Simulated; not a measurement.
Computed results, one entry a study.

## AlAs wire along [111], 38 atoms a period, H-terminated: bands along the axis

The cell holds 68 atoms: 19 Al, 19 As and 30 H. Its edges and angles: a = 17.467 Å, b = 19.099 Å, c = 9.955 Å, α = 90.0°, β = 90.0°, γ = 90.0°. Vacuum lies along a and b. The structure's axis is c.

- method: DFT PBE, plane waves, PAW; relaxation of a wire's period; PAW set soft_1 (and 1 further level or step)
- program: unnamed code
- settings of one run: cutoff 420 eV, 1×1×9 k-mesh, Fermi-Dirac occupations, smearing width 0.05 eV, PAW set soft 1
- cost: 2 runs, 78 min in all on 4 threads of Arm Neoverse V1, shared host (the runs of this entry)
- notes: Values taken over the cell’s volume include its vacuum. The program’s warnings: slots ram shed.
- cell length, PBE: 9.955 Å
- gap, PBE: 2.64 eV

Under PBE the cell's length is 9.96 Å, and a gap of 2.64 eV makes it a semiconductor. Plain hydrogen on a compound's surface is a simple closure: it may leave surface states, and facets that end in unlike atoms put a field across the wire, both of which shrink the gap.

[Hosts, paths, dates, database ids (printed as entryN), source tags and the programs' standing remarks are cut or masked in the printed files.]
